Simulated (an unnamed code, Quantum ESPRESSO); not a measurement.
# CuAu in the L10 ordering: electron–phonon coupling with Quantum ESPRESSO

Aim: mode couplings and λ of CuAu in the L10 ordering by double-delta sums in Quantum ESPRESSO. The first relaxation steps of the session are not shown, so no cell shown is the starting entry, unless a step says so.

Calculated with the unnamed code and Quantum ESPRESSO 7.5; DFT PBE, scalar-relativistic, plane waves, PAW, in the first sound run; inputs show where later runs differ.

## 1. The cell after earlier relaxation steps

It takes space group P4/mmm (No. 123, tetragonal). Conventional cell: a = 2.910 Å, b = 2.910 Å, c = 3.548 Å, α = 90.00°, β = 90.00°, γ = 90.00°. Nearest to Au lie 8 Cu at 2.72 Å and 4 Au at 2.91 Å. Nearest to Cu lie 8 Au at 2.72 Å and 4 Cu at 2.91 Å. Farther neighbours are not listed.

As a file:

```cif
data_structure
_symmetry_space_group_name_H-M 'P4/mmm'
_symmetry_Int_Tables_number 123
_cell_length_a 2.9098
_cell_length_b 2.9098
_cell_length_c 3.5481
_cell_angle_alpha 90.000
_cell_angle_beta 90.000
_cell_angle_gamma 90.000
_cell_volume 30.04
loop_
_atom_site_label
_atom_site_type_symbol
_atom_site_symmetry_multiplicity
_atom_site_Wyckoff_symbol
_atom_site_fract_x
_atom_site_fract_y
_atom_site_fract_z
_atom_site_occupancy
Au1 Au 1 a 0.00000 0.00000 0.00000 1
Cu1 Cu 1 d 0.50000 0.50000 0.50000 1
```

## 2. Relaxing tightly for phonons

Phonons are second derivatives about the minimum, so the remaining forces must be small: the thresholds are tightened. Earlier relaxation steps are not shown.

input.yaml

```yaml
crystal:
  lattice:
    - [2.9098258121, 0.0, 0.0]
    - [0.0, 2.9098258121, 0.0]
    - [0.0, 0.0, 3.548139214]
  atoms:
    - { symbol: Au, position: [0.0, 0.0, 0.0] }
    - { symbol: Cu, position: [0.5, 0.5, 0.5] }
kpoints:
  mp_grid: { grid: [10, 10, 8] }
hamiltonian:
  xc: pbe
scf:
  occupations: { method: methfessel_paxton, width: 0.2 }
output:
  forces: true
  stress: true
  eigenvalues: true
relax:
  adjacent_minimum: "off"
  f_tol: 0.001
  max_steps: 60
  cell: { stress_tol: 0.01 }
```

Launch:

```console
$ dft run input.yaml --threads 4 --pin off --max-ram 8192MiB --backend cpu --events-out ev --progress --plain --runs-dir out
```

Numbers of over 12 decimals in the logs are rounded to 6 here.

The program printed:

```text
[the first part of the log is left out]
  E_hartree    = 2628.809401
  E_xc         = -316.890236
  E_vxc        = -389.906027  (∫ρ·V_xc dr)
  E_paw        = -11373.901555  (= ΣΔE_a)
  E_vpaw       = -821.676036  (= ΣTr[D̂ρ^β])
  E_aug_tail   = 0.001693  (compensation charges beyond the density's cutoff)
  E_ewald      = -6084.262860
  E_smearing   = 0.002935  (= −TS)
  E_closure    = -0.000000  (closes the sum)
  Σ components = -19774.609644   (vs F -19774.609644, Δ=0.00e0)
--- Forces (eV/Å), atoms counted from 1 ---
  atom   1  Au     0.00000000    -0.00000000    -0.00000000
  atom   2  Cu     0.00000000     0.00000000     0.00000000
  max |Σ_I F_I| component: 4.73e-29 eV/Å
--- Stress (GPa, compression-positive) ---
       -0.005241      -0.000000      -0.000000
       -0.000000      -0.005241      -0.000000
       -0.000000      -0.000000      -0.009790
  P = ⅓ Tr σ = -0.0068 GPa (-0.068 kbar)
--- Band table (eV; the first three rows and the last of 105) ---
  k-point 0: bands = ["-94.0100", "-87.4611", "-51.4003", "-51.3905", "-51.3905", "-38.8919", "-38.8479", "-38.8479", "8.7259", "11.9997", "12.0992", "14.2137", "14.2137", "15.0352", "15.6409", "16.2154", "16.5730", "16.7642", "16.7642", "21.3926", "27.1929", "27.1929", "27.2495"]
  k-point 1: bands = ["-94.0100", "-87.4611", "-51.4004", "-51.3905", "-51.3905", "-38.8932", "-38.8478", "-38.8478", "8.9358", "12.0457", "12.1755", "14.2386", "14.2386", "15.0727", "15.5775", "16.1771", "16.5299", "16.6346", "16.6346", "20.1480", "27.5963", "27.5963", "28.8070"]
  k-point 2: bands = ["-94.0100", "-87.4610", "-51.4006", "-51.3904", "-51.3904", "-38.8964", "-38.8477", "-38.8477", "9.5280", "12.1641", "12.3719", "14.3090", "14.3090", "15.1739", "15.4172", "16.0583", "16.3271", "16.3271", "16.4153", "18.0233", "28.7187", "28.7187", "31.8395"]
  k-point 104: bands = ["-94.0088", "-87.4540", "-51.4009", "-51.4009", "-51.3990", "-38.9425", "-38.9425", "-38.8823", "12.0553", "12.6509", "12.6509", "14.8782", "15.1036", "15.1036", "15.2586", "16.1813", "16.3278", "16.5270", "23.0780", "23.6018", "23.6405", "23.6405", "24.6776"]
--- Relaxed structure (3 steps of the walk, 3 accepted, 1 SCFs on fresh bases) ---
  F+E_penalty+E_count = -19774.60964354 eV   max|allowed force component| = 2.682e-29 eV/Å   (the final SCF, on the basis selected at the relaxed cell)
  cell:  # Å, volume = 30.0451 Å³
    - [2.910328, 0, 0.0]
    - [0, 2.910328, 0.0]
    - [0.0, 0.0, 3.547238]
  atoms:
    - { symbol: Au, position: [0, 0, 0.0] }
    - { symbol: Cu, position: [0.500000, 0.500000, 0.5] }
```

Elapsed: 3.7 s, on 4 threads of Arm Neoverse V1, shared host; peak memory 0.39 GiB.

Little changed from the start: no atom moved by 0.005 Å and no cell edge by 0.1 %.

Numbers from this step:

* pressure: -0.006757 GPa
* volume per atom: 15.02 Å³
* metallic on mesh: yes
* gap on the k-mesh: 0 eV

The largest force is now zero by symmetry and the largest stress component 0.0098 GPa.

## 3. Ground state with pw.x

ph.x needs a tightly converged ground state on the same k mesh; the cell is that of the step before.

This step: DFT PBE, scalar-relativistic, plane waves, GBRV ultrasoft pseudopotentials (Quantum ESPRESSO 7.5).

pw.in

```
&CONTROL
  calculation = 'scf'
  prefix      = 'x'
  outdir      = './tmp'
  pseudo_dir  = './pseudo'
  tprnfor     = .true.
  tstress     = .true.
/
&SYSTEM
  ibrav       = 6
  celldm(1)   = 5.49972233
  celldm(3)   = 1.21884482
  nat         = 2
  ntyp        = 2
  ecutwfc     = 52.0
  ecutrho     = 416.0
  occupations = 'smearing'
  smearing    = 'gaussian'
  degauss     = 0.01469973
  nbnd        = 25
/
&ELECTRONS
  conv_thr    = 1.0d-11
  mixing_beta = 0.5
/
ATOMIC_SPECIES
 Au    196.9666  Au.upf
 Cu     63.5460  Cu.upf
ATOMIC_POSITIONS crystal
 Au     0.000000000   0.000000000   0.000000000
 Cu     0.500000000   0.500000000   0.500000000
K_POINTS automatic
 8 8 6 0 0 0
```

Launch:

```console
$ OMP_NUM_THREADS=1 mpirun -n 4 pw.x -nk 4 -in pw.in > pw.x.log
```

The program printed:

```text
Program PWSCF v.7.5

     This program is part of the open-source Quantum ESPRESSO suite
     for quantum simulation of materials; please cite
         "P. Giannozzi et al., J. Phys.:Condens. Matter 21 395502 (2009);
         "P. Giannozzi et al., J. Phys.:Condens. Matter 29 465901 (2017);
         "P. Giannozzi et al., J. Chem. Phys. 152 154105 (2020);
     in publications or presentations arising from this work. More details at

     G-vector sticks info
     --------------------
     sticks:   dense  smooth     PW     G-vecs:    dense   smooth      PW
     Sum         997     497    161                29023    10271    1857

     Using Slab Decomposition

     bravais-lattice index     =            6
     lattice parameter (alat)  =       5.4997  a.u.
     unit-cell volume          =     202.7546 (a.u.)^3
     number of atoms/cell      =            2
     number of atomic types    =            2
     number of electrons       =        30.00
     number of Kohn-Sham states=           25
     kinetic-energy cutoff     =      52.0000  Ry
     charge density cutoff     =     416.0000  Ry
     scf convergence threshold =      1.0E-11
     mixing beta               =       0.5000
     number of iterations used =            8  plain     mixing
     Exchange-correlation= SLA  PW   PBE  PBE
                           (   1   4   3   4   0   0   0)

     celldm(1)=   5.499722  celldm(2)=   0.000000  celldm(3)=   1.218845
     celldm(4)=   0.000000  celldm(5)=   0.000000  celldm(6)=   0.000000

     crystal axes: (cart. coord. in units of alat)
               a(1) = (   1.000000   0.000000   0.000000 )
               a(2) = (   0.000000   1.000000   0.000000 )
               a(3) = (   0.000000   0.000000   1.218845 )

     reciprocal axes: (cart. coord. in units 2 pi/alat)
               b(1) = (  1.000000  0.000000  0.000000 )
               b(2) = (  0.000000  1.000000  0.000000 )
               b(3) = (  0.000000  0.000000  0.820449 )

     PseudoPot. # 1 for Au read from file:
     ./pseudo/Au.upf
     Pseudo is Ultrasoft + core correction, Zval = 11.0
     Using radial grid of  985 points,  7 beta functions with:
                l(1) =   0
                l(2) =   0
                l(3) =   1
                l(4) =   1
                l(5) =   2
                l(6) =   2
                l(7) =   3
     Q(r) pseudized with  6 coefficients,  rinner =    1.900   1.900   1.900
                                                       1.900   1.900   1.900
                                                       1.900

     PseudoPot. # 2 for Cu read from file:
     ./pseudo/Cu.upf
     Pseudo is Ultrasoft + core correction, Zval = 19.0
     Using radial grid of  867 points,  6 beta functions with:
                l(1) =   0
                l(2) =   0
                l(3) =   1
                l(4) =   1
                l(5) =   2
                l(6) =   2
     Q(r) pseudized with  8 coefficients,  rinner =    1.150   1.150   1.150
                                                       1.150   1.150

     atomic species   valence    mass     pseudopotential
     Au               11.00   196.96660     Au( 1.00)
     Cu               19.00    63.54600     Cu( 1.00)

     16 Sym. Ops., with inversion, found

   Cartesian axes

     site n.     atom                  positions (alat units)
         1        Au     tau(   1) = (   0.0000000   0.0000000   0.0000000  )
         2        Cu     tau(   2) = (   0.5000000   0.5000000   0.6094224  )

     number of k points=    60  Gaussian smearing, width (Ry)=  0.0147
                       cart. coord. in units 2pi/alat
        k(    1) = (   0.0000000   0.0000000   0.0000000), wk =   0.0052083
        k(    2) = (   0.0000000   0.0000000   0.1367415), wk =   0.0104167
        k(    3) = (   0.0000000   0.0000000   0.2734830), wk =   0.0104167
        k(    4) = (   0.0000000   0.0000000  -0.4102245), wk =   0.0052083
        k(    5) = (   0.0000000   0.1250000   0.0000000), wk =   0.0208333
        k(    6) = (   0.0000000   0.1250000   0.1367415), wk =   0.0416667
        k(    7) = (   0.0000000   0.1250000   0.2734830), wk =   0.0416667
        k(    8) = (   0.0000000   0.1250000  -0.4102245), wk =   0.0208333
        k(    9) = (   0.0000000   0.2500000   0.0000000), wk =   0.0208333
        k(   10) = (   0.0000000   0.2500000   0.1367415), wk =   0.0416667
        k(   11) = (   0.0000000   0.2500000   0.2734830), wk =   0.0416667
        k(   12) = (   0.0000000   0.2500000  -0.4102245), wk =   0.0208333
        k(   13) = (   0.0000000   0.3750000   0.0000000), wk =   0.0208333
        k(   14) = (   0.0000000   0.3750000   0.1367415), wk =   0.0416667
        k(   15) = (   0.0000000   0.3750000   0.2734830), wk =   0.0416667
        k(   16) = (   0.0000000   0.3750000  -0.4102245), wk =   0.0208333
[...]
k(   53) = (   0.3750000  -0.5000000   0.0000000), wk =   0.0208333
        k(   54) = (   0.3750000  -0.5000000   0.1367415), wk =   0.0416667
        k(   55) = (   0.3750000  -0.5000000   0.2734830), wk =   0.0416667
        k(   56) = (   0.3750000  -0.5000000  -0.4102245), wk =   0.0208333
        k(   57) = (  -0.5000000  -0.5000000   0.0000000), wk =   0.0052083
        k(   58) = (  -0.5000000  -0.5000000   0.1367415), wk =   0.0104167
        k(   59) = (  -0.5000000  -0.5000000   0.2734830), wk =   0.0104167
        k(   60) = (  -0.5000000  -0.5000000  -0.4102245), wk =   0.0052083

     Dense  grid:    29023 G-vectors     FFT dimensions: (  36,  36,  45)

     Smooth grid:    10271 G-vectors     FFT dimensions: (  25,  25,  32)

     Initial potential from superposition of free atoms

     starting charge      28.9999, renormalised to      30.0000
     Starting wfcs are   22 randomized atomic wfcs +    3 random wfcs

     Self-consistent Calculation

     iteration #  1     ecut=    52.00 Ry     beta= 0.50
     Davidson diagonalization with overlap
     ethr =  1.00E-02,  avg # of iterations =  5.9

     total energy              =    -518.30116725 Ry
     estimated scf accuracy    <       1.22791487 Ry

     iteration #  2     ecut=    52.00 Ry     beta= 0.50
     Davidson diagonalization with overlap
     ethr =  4.09E-03,  avg # of iterations =  2.0

     total energy              =    -518.72011743 Ry
     estimated scf accuracy    <       0.38825648 Ry

     iteration #  3     ecut=    52.00 Ry     beta= 0.50
     Davidson diagonalization with overlap
     ethr =  1.29E-03,  avg # of iterations =  2.0

     total energy              =    -518.77876983 Ry
[...]
-97.1061 -54.5098 -54.5049 -54.5049   5.6142   8.8749   8.9720  11.0818
    11.0818  11.8946  12.5123  13.0840  13.4438  13.6395  13.6395  18.2743
    24.0721  24.0721  24.1340  30.6708  30.9464  32.8345  35.2156  35.2156
    35.2936

          k = 0.0000 0.0000 0.1367 (  1271 PWs)   bands (ev):

   -97.1061 -54.5100 -54.5049 -54.5049   5.9833   8.9540   9.1033  11.1246
    11.1246  11.9589  12.4033  13.0156  13.3695  13.4205  13.4205  16.3279
    24.7808  24.7808  26.6402  30.1002  30.5540  33.8220  34.5913  34.5913
    35.0560

          k = 0.0000 0.0000 0.2735 (  1280 PWs)   bands (ev):

   -97.1061 -54.5105 -54.5049 -54.5049   6.9526   9.1287   9.3968  11.2346
    11.2346  12.1129  12.1684  12.7548  12.9889  12.9889  13.1953  13.6712
    26.6624  26.6624  29.1930  30.1624  30.9307  32.2070  32.2070  33.5054
    34.9332

          k = 0.0000 0.0000-0.4102 (  1280 PWs)   bands (ev):

   -97.1061 -54.5107 -54.5049 -54.5049   7.6937   9.2268   9.5787  11.3095
    11.3095  11.9431  12.0403  12.2123  12.7659  12.7659  12.9830  13.0860
    28.8687  29.0245  29.0245  29.5644  29.5644  30.0157  31.7572  35.2630
    35.3217

          k = 0.0000 0.1250 0.0000 (  1273 PWs)   bands (ev):

   -97.1060 -54.5097 -54.5066 -54.5048   5.9450   9.0107   9.1640  10.9313
    11.1600  11.7779  12.5486  13.0559  13.2824  13.2966  13.5629  19.0771
    21.8560  24.5329  24.6535  30.4877  32.8698  33.0945  34.4224  35.2589
    35.2854

          k = 0.0000 0.1250 0.1367 (  1281 PWs)   bands (ev):

   -97.1060 -54.5099 -54.5066 -54.5048   6.3051   9.0868   9.2928  10.9319
[...]
35.2967

          k = 0.0000 0.1250 0.2735 (  1288 PWs)   bands (ev):

[...]
35.3320

          k = 0.0000 0.1250-0.4102 (  1292 PWs)   bands (ev):

[...]
35.3366

          k = 0.0000 0.2500 0.0000 (  1289 PWs)   bands (ev):

[...]
35.2967

          k = 0.0000 0.2500 0.1367 (  1290 PWs)   bands (ev):

[...]
35.3373

          k = 0.0000 0.2500 0.2735 (  1288 PWs)   bands (ev):

[...]
35.3600

          k = 0.0000 0.2500-0.4102 (  1286 PWs)   bands (ev):

[...]
35.3555

          k = 0.0000 0.3750 0.0000 (  1294 PWs)   bands (ev):

[...]
35.3329

          k = 0.0000 0.3750 0.1367 (  1293 PWs)   bands (ev):

[...]
35.3410

          k = 0.0000 0.3750 0.2735 (  1290 PWs)   bands (ev):

[...]
35.3471

          k = 0.0000 0.3750-0.4102 (  1288 PWs)   bands (ev):

[...]
k = 0.0000-0.5000 0.0000 (  1284 PWs)   bands (ev):

[...]
k = 0.0000-0.5000 0.1367 (  1294 PWs)   bands (ev):

[...]
k = 0.0000-0.5000 0.2735 (  1278 PWs)   bands (ev):

[...]
k = 0.0000-0.5000-0.4102 (  1300 PWs)   bands (ev):

[...]
k = 0.1250 0.1250 0.0000 (  1279 PWs)   bands (ev):

[...]
k = 0.1250 0.1250 0.1367 (  1284 PWs)   bands (ev):

[...]
k = 0.1250 0.1250 0.2735 (  1293 PWs)   bands (ev):

[...]
k = 0.1250 0.1250-0.4102 (  1286 PWs)   bands (ev):

[...]
k = 0.1250 0.2500 0.0000 (  1287 PWs)   bands (ev):

[...]
k = 0.1250 0.2500-0.4102 (  1296 PWs)   bands (ev):

[...]
k = 0.1250 0.3750-0.4102 (  1278 PWs)   bands (ev):

[...]
k = 0.1250-0.5000 0.0000 (  1282 PWs)   bands (ev):

[...]
k = 0.1250-0.5000 0.1367 (  1282 PWs)   bands (ev):

[...]
k = 0.1250-0.5000 0.2735 (  1288 PWs)   bands (ev):

[...]
k = 0.1250-0.5000-0.4102 (  1284 PWs)   bands (ev):

[...]
k = 0.2500 0.2500 0.1367 (  1283 PWs)   bands (ev):

[...]
k = 0.2500 0.2500 0.2735 (  1278 PWs)   bands (ev):

[...]
k = 0.2500 0.2500-0.4102 (  1288 PWs)   bands (ev):

[...]
k = 0.2500 0.3750 0.0000 (  1279 PWs)   bands (ev):

[...]
k = 0.2500 0.3750 0.1367 (  1279 PWs)   bands (ev):

[...]
k = 0.2500 0.3750 0.2735 (  1279 PWs)   bands (ev):

[...]
k = 0.2500 0.3750-0.4102 (  1276 PWs)   bands (ev):

[...]
k = 0.2500-0.5000 0.0000 (  1282 PWs)   bands (ev):

[...]
k = 0.2500-0.5000 0.1367 (  1282 PWs)   bands (ev):

[...]
k = 0.2500-0.5000 0.2735 (  1284 PWs)   bands (ev):

[...]
k = 0.2500-0.5000-0.4102 (  1284 PWs)   bands (ev):

[...]
k = 0.3750 0.3750 0.0000 (  1277 PWs)   bands (ev):

[...]
k = 0.3750 0.3750 0.1367 (  1283 PWs)   bands (ev):

[...]
k = 0.3750 0.3750 0.2735 (  1279 PWs)   bands (ev):

[...]
k = 0.3750 0.3750-0.4102 (  1264 PWs)   bands (ev):

[...]
k = 0.3750-0.5000 0.0000 (  1290 PWs)   bands (ev):

[...]
35.2510

          k = 0.3750-0.5000 0.1367 (  1284 PWs)   bands (ev):

[...]
35.3368

          k = 0.3750-0.5000 0.2735 (  1280 PWs)   bands (ev):

[...]
35.3373

          k = 0.3750-0.5000-0.4102 (  1272 PWs)   bands (ev):

[...]
35.3374

          k =-0.5000-0.5000 0.0000 (  1304 PWs)   bands (ev):

[...]
34.5267

          k =-0.5000-0.5000 0.1367 (  1280 PWs)   bands (ev):

[...]
13.0175  13.0175  13.1627  13.1700  13.3029  13.3977  16.6547  16.6547
    19.4674  20.9161  25.1253  26.1273  26.1273  26.6273  35.1639  35.3253
    35.3254

          k =-0.5000-0.5000 0.2735 (  1272 PWs)   bands (ev):

   -97.1048 -54.5154 -54.5154 -54.5086   8.7601   9.5486   9.5486  10.8026
    12.2505  12.2505  12.7734  13.1509  13.1748  13.3993  18.7613  18.7613
    19.8354  20.2810  23.3592  23.9899  23.9899  24.4479  35.3353  35.3357
    35.3357

          k =-0.5000-0.5000-0.4102 (  1248 PWs)   bands (ev):

   -97.1048 -54.5155 -54.5155 -54.5088   8.9298   9.5230   9.5230  11.7537
    11.9853  11.9853  12.1110  13.0548  13.1772  13.4002  19.9630  20.4827
    20.5357  20.5357  21.5725  22.1613  22.1613  24.2220  35.3364  35.3364
    35.3367

     the Fermi energy is    15.0101 ev

!    total energy              =    -518.78105371 Ry
     estimated scf accuracy    <          1.7E-12 Ry
     smearing contrib. (-TS)   =      -0.00105799 Ry
     internal energy E=F+TS    =    -518.77999572 Ry

     The total energy is F=E-TS. E is the sum of the following terms:
     one-electron contribution =    -305.71012067 Ry
     hartree contribution      =     177.37666562 Ry
     xc contribution           =    -101.06108969 Ry
     ewald contribution        =    -289.38545097 Ry

     convergence has been achieved in  12 iterations

     Forces acting on atoms (cartesian axes, Ry/au):

     atom    1 type  1   force =     0.00000000    0.00000000    0.00000000
     atom    2 type  2   force =     0.00000000    0.00000000    0.00000000

     Total force =     0.000000     Total SCF correction =     0.000000

     Computing stress (Cartesian axis) and pressure

          total   stress  (Ry/bohr**3)                   (kbar)     P=       -4.98
  -0.00003084   0.00000000   0.00000000           -4.54        0.00        0.00
   0.00000000  -0.00003084   0.00000000            0.00       -4.54        0.00
   0.00000000   0.00000000  -0.00003995            0.00        0.00       -5.88

     Writing all to output data dir ./tmp/x.save/ :
     XML data file, charge density, pseudopotentials, collected wavefunctions

   JOB DONE.
```

Numbers from this step:

- pressure: -0.4987 GPa

With these potentials, mesh and smearing the cell is at -0.50 GPa.

(Continued in part 2 of 3.)

[Logs are printed without paths, hosts, clocks, repeated set-up lines and the standing remarks that a program may print on its own settings, such as how far it seeks lower states.]

[Hosts, paths, dates, database ids (printed as entryN), source tags and the programs' standing remarks are cut or masked in the printed files.]
